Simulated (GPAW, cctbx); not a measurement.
# Bonding in MnPt3 as X-rays see it

Aim: compute the bonding part of the density of MnPt3, find which reflections carry it, and see how it biases an ordinary refinement.

The structure was built from the Cu3Au structure type, with a starting volume within about 10 % of a database entry's, and then relaxed; it need not be the stable form. All numbers below are calculated.

### 1. Relax the structure

The density hangs on the geometry, so cell and atoms are relaxed first, with the symmetry held. The cutoff is set higher than for the density because stress converges slowly with plane waves.

Settings: GPAW 26.7.0, PBE, 570 eV, 5×5×5 k-points, Fermi–Dirac width 0.1 eV, spin-polarised, BFGS to 0.03 eV/Å.

```text
cell
1.0
     3.763560055    0.000000000    0.000000000
     0.000000000    3.763560055    0.000000000
     0.000000000    0.000000000    3.763560055
Mn Pt
1 3
Direct
0.000000000 0.000000000 0.000000000
0.000000000 0.500000000 0.500000000
0.500000000 0.000000000 0.500000000
0.500000000 0.500000000 0.000000000
```

```console
$ OMP_NUM_THREADS=1 mpirun -n 4 gpaw python run.py > gpaw.log
```

```text
BFGS:    0      -29.570223        3.194125
BFGS:    1      -29.939895        2.214804
BFGS:    2      -30.329545        0.376555
BFGS:    3      -30.343491        0.057582
BFGS:    4      -30.343868        0.002389
cell  3.9307 3.9307 3.9307  90.00 90.00 90.00
volume 60.730 A^3, largest force 0.000 eV/A, largest stress 0.03 GPa
```

The cell moved far, while the k-mesh and basis were chosen for the start, so the final shape may be somewhat biased.

After 4 steps the volume has changed by +13.9 % and the energy by -0.774 eV; the largest stress left is 0.03 GPa. It took 95 s on 4 cores of Arm Neoverse N1 (shared host), peak memory 0.89 GiB.

Relaxed structure: Pm-3m (no. 221), a = 3.9307 Å, b = 3.9307 Å, c = 3.9307 Å, α = 90.00°, β = 90.00°, γ = 90.00°.

| atom | mult. | x | y | z |
| --- | --- | --- | --- | --- |
| Pt1 | 3 | 0 | 1/2 | 1/2 |
| Mn1 | 1 | 0 | 0 | 0 |

### 2. The all-electron density

X-rays see the whole electron density, so the PAW density is rebuilt with its core regions. Subtracting spherical free atoms from the same code cancels the cores and leaves the deformation density Δρ, the part due to bonding.

Settings: PBE, 450 eV, 6×6×6 k-points, Fermi–Dirac width 0.1 eV, spin-polarised; primitive cell of 4 atoms.

```console
$ OMP_NUM_THREADS=1 mpirun -n 4 gpaw python run.py > gpaw.log
```

```text
|iter:   1|       0s |  -33.874055 | +0.27 |       |  +4.0026|
|iter:   2|       2s |  -31.524018 | -1.56 | -0.86 |  +3.9621|
|iter:   3|       3s |  -30.920186 | -2.52 | -1.17 |  +3.9812|
...
|iter:  12|      18s |  -30.283419c| -6.12 | -3.59 |  +4.1851|
|iter:  13|      19s |  -30.283419c| -6.70 | -4.06c|  +4.1861|
|iter:  14|      21s |  -30.283418c| -7.69c| -4.63c|  +4.1860|
```

```text
grid (40, 40, 40)  electrons 259.000  moved by bonding 0.980 e
deformation density beyond 0.5 A of the nuclei: max 0.127, min -0.243 e/A^3
atom        x       y       z   Voronoi charge  moment
Pt1    0.0000  0.5000  0.5000      0.035       0.12
Pt2    0.5000  0.0000  0.5000      0.035       0.12
Pt3    0.5000  0.5000  0.0000      0.035       0.12
Mn4    0.0000  0.0000  0.0000     -0.106       3.68
mean inner potential of superposed free atoms 31.285 V
total magnetic moment 4.186 muB
```

Deformation density in a plane through the shortest contact of the Pt atom at the origin, in 0.01 e/Å³ (clipped at ±99); x from -1.6 to 4.4 Å, y from 2.4 down to -2.4 Å:

```text
  3   3  -4  -3   .  14  -2   2   2  -2  14   .  -3  -4   3   3
  2   2   0  -3 -12  -2  -1   2   2  -1  -2 -12  -3   0   2   2
  1   1   2   3   2   2   2   1   1   2   2   2   3   2   1   1
  1   1   2   3   3   3   2   1   1   2   3   3   3   2   1   1
  2   2   0  -3 -11  -2   0   2   2   0  -2 -11  -3   0   2   2
  3   3  -3  -3   .  13  -2   2   2  -2  13   .  -3  -3   3   3
  2   3 -11   .   .   . -12   2   2 -12   .   .   . -11   3   2
  2   3  -2  13   .  -3  -3   3   3  -3  -3   .  13  -2   3   2
  2   2   0  -2 -11  -4   0   2   2   0  -4 -11  -2   0   2   2
  1   1   2   3   3   3   2   1   1   2   3   3   3   2   1   1
  1   1   2   2   2   3   2   1   1   2   3   2   2   2   1   1
  2   2  -1  -2 -12  -4  -1   2   2  -1  -4 -12  -2  -1   2   2
  2   3  -2  13   .  -3  -4   3   3  -4  -3   .  13  -2   3   2
```

Atoms in or within 0.15 Å of the plane: Pt (0.0, 0.0), Pt (2.8, 0.0) Å. Dots mark points within about 0.45 Å of a nucleus; large values next to them are atomic features.

Mn gains most (-0.11 e) and Pt loses most (+0.04 e), which isn't the order of electronegativity: valence and coordination count too, and Voronoi cells cut space at the midplane whatever the atoms' sizes. Along the shortest contact from the Pt atom at the map's origin, Pt–Pt at 2.78 Å, Δρ is +0.05 e/Å³ at the midpoint: little piles up between the atoms, as is usual in a metallic crystal, which this run finds. At the midpoints of other shortest contacts it is +0.03 (Pt–Mn, 2.78 Å) e/Å³. Point values carry grid noise of about 0.01 e/Å³. The cell's moment is 4.19 μB; the largest inside an atomic sphere is 3.68 μB. The run needed 14 iterations, 33 s.

### 3. Structure factors

The Fourier components of Δρ, added to those of the free atoms, give the static X-ray structure factors; the Mott–Bethe relation turns them into the Fourier components V of the potential that fast electrons feel.

```text
static structure factors of the conventional cell: F in electrons, V (Mott-Bethe) in volts
   h  k  l      d  |F| table  |F| free   |F| DFT   change   |V| free  |V| DFT  change %
   0  1  0  3.9307    50.539    50.463    50.293   -0.170     2.959    3.157      6.7
   0  1  1  2.7794    48.209    48.229    48.070   -0.158     2.782    2.874      3.3
   1  1  1  2.2694   212.289   212.071   211.569   -0.502    18.241   18.436      1.1
   0  2  0  1.9653   203.203   202.943   202.512   -0.431    16.342   16.467      0.8
   0  2  1  1.7579    43.462    43.471    43.385   -0.086     2.222    2.242      0.9
   1  2  1  1.6047    42.326    42.312    42.190   -0.122     2.077    2.101      1.1
   0  2  2  1.3897   177.515   177.312   177.367    0.055    11.907   11.899     -0.1
   1  2  2  1.3102    39.563    39.539    39.487   -0.052     1.744    1.751      0.4
   0  3  0  1.3102    39.563    39.539    39.467   -0.072     1.744    1.753      0.5
   0  3  1  1.2430    38.793    38.776    38.811    0.035     1.659    1.655     -0.2
   1  3  1  1.1852   164.249   164.207   164.363    0.156    10.049   10.032     -0.2
   2  2  2  1.1347   160.532   160.532   160.629    0.098     9.569    9.559     -0.1
   0  3  2  1.0902    36.797    36.796    36.812    0.016     1.453    1.452     -0.1
   1  3  2  1.0505    36.215    36.214    36.259    0.045     1.398    1.394     -0.3
```

The largest X-ray change is -0.50 e on 111, 0.2 % of |F|. For electrons V goes as (Z − F)/g², so a change of F counts against Z − F, which is small at low angle and wherever the atoms' terms cancel: |V| of 010 moves by +6.7 % (2.96 to 3.16 V) against -0.3 % in |F|. The tabulated Hartree–Fock atoms differ from the free DFT atoms by up to 0.26 e, so the choice of reference atom matters too.

### 4. The functional ladder

The same geometry is run with other functionals, to see whether the bonding signal is larger than the spread between approximations. Free atoms are LDA for LDA and PBE otherwise. Any other changed setting is in the row's label.

| run | ΔF 111 (e) | ΔF 020 (e) | ΔF 010 (e) | q(Mn) (e) | moved (e) | time |
| --- | --- | --- | --- | --- | --- | --- |
| PBE | -0.502 | -0.431 | -0.170 | -0.106 | 0.980 | 33 s |
| LDA | -0.503 | -0.444 | -0.174 | -0.113 | 0.952 | 33 s |
| RPBE | -0.485 | -0.411 | -0.161 | -0.092 | 0.971 | 37 s |

At the base's settings ΔF(111) spans -0.503 to -0.485 e, a spread of 4 % of the PBE value; over the three listed reflections the spread is at most 8 %, so sign and size hold across the functionals. Times are from shared hosts.

### 5. What a spherical-atom refinement makes of it

Routine crystallography fits spherical atoms. To see the bias, intensities are simulated from tabulated atoms plus the DFT change ΔF, so that bonding alone can misfit (2006 reflections of the full sphere, merged to the counts below, to 0.5 Å, 1.5 % proportional noise plus counting noise, assumed isotropic U as listed, Δρ smeared by the mean U) and refined with cctbx over different ranges.

| range | data | R1 | GooF | U Pt1 (true 0.0055) | U Mn1 (true 0.0084) | largest shift (Å) | Δρ max, min (e/Å³) |
| --- | --- | --- | --- | --- | --- | --- | --- |
| all data | 76 | 0.0021 | 0.97 | 0.0055 | 0.0083 | 0.0000 | 0.55, -0.55 |
| low resolution, d > 0.84 | 22 | 0.0018 | 0.98 | 0.0054 | 0.0081 | 0.0000 | 0.30, -0.12 |
| high order, d < 0.75 | 46 | 0.0021 | 0.99 | 0.0055 | 0.0083 | 0.0000 | 0.34, -0.64 |
| occupancies free, d > 0.7 | 33 | 0.0017 | 0.89 | 0.0056 | 0.0087 | 0.0000 | 0.25, -0.12 |

With all data GooF is 0.97, so at this noise the bonding hardly shows; the top residual peak lies 0.46 Å from Mn and 2.48 Å from Pt. No U is off by more than 3 s.u. at low resolution. Symmetry fixes every coordinate, so the shifts are zero by construction. With Pt1 held at 1 and the scale free, the other occupancies refine to Mn1 1.010(0.005), within three s.u. of full.

### 6. Answer

Bonding moves 0.98 e in the primitive cell of MnPt3 and changes the structure factors of the conventional cell in the table above by at most 0.50 e (111, 0.2 %), and among reflections above 2 % of the strongest by up to 0.3 % (010). The shortest bond, Pt–Pt, has Δρ = +0.05 e/Å³ at its midpoint, with no localised bond charge. At the base's settings ΔF(111) spans -0.503 to -0.485 e, a spread of 4 % of the PBE value; over the three listed reflections the spread is at most 8 %, so sign and size hold across the functionals. With all data GooF is 0.97, so at this noise the bonding hardly shows. Limits: static density, frozen cores, no spin–orbit coupling; a ferromagnetic start is the only order tried, and the real ground state may be antiferromagnetic or insulating.

[Outputs are excerpts: Python notices, other lines and further rows are left out; steps that failed or that the build refused (PBEsol, TPSS) are not shown.]

[Logs are printed without paths, hosts, clocks, repeated set-up lines and the standing remarks that a program may print on its own settings, such as how far it seeks lower states.]
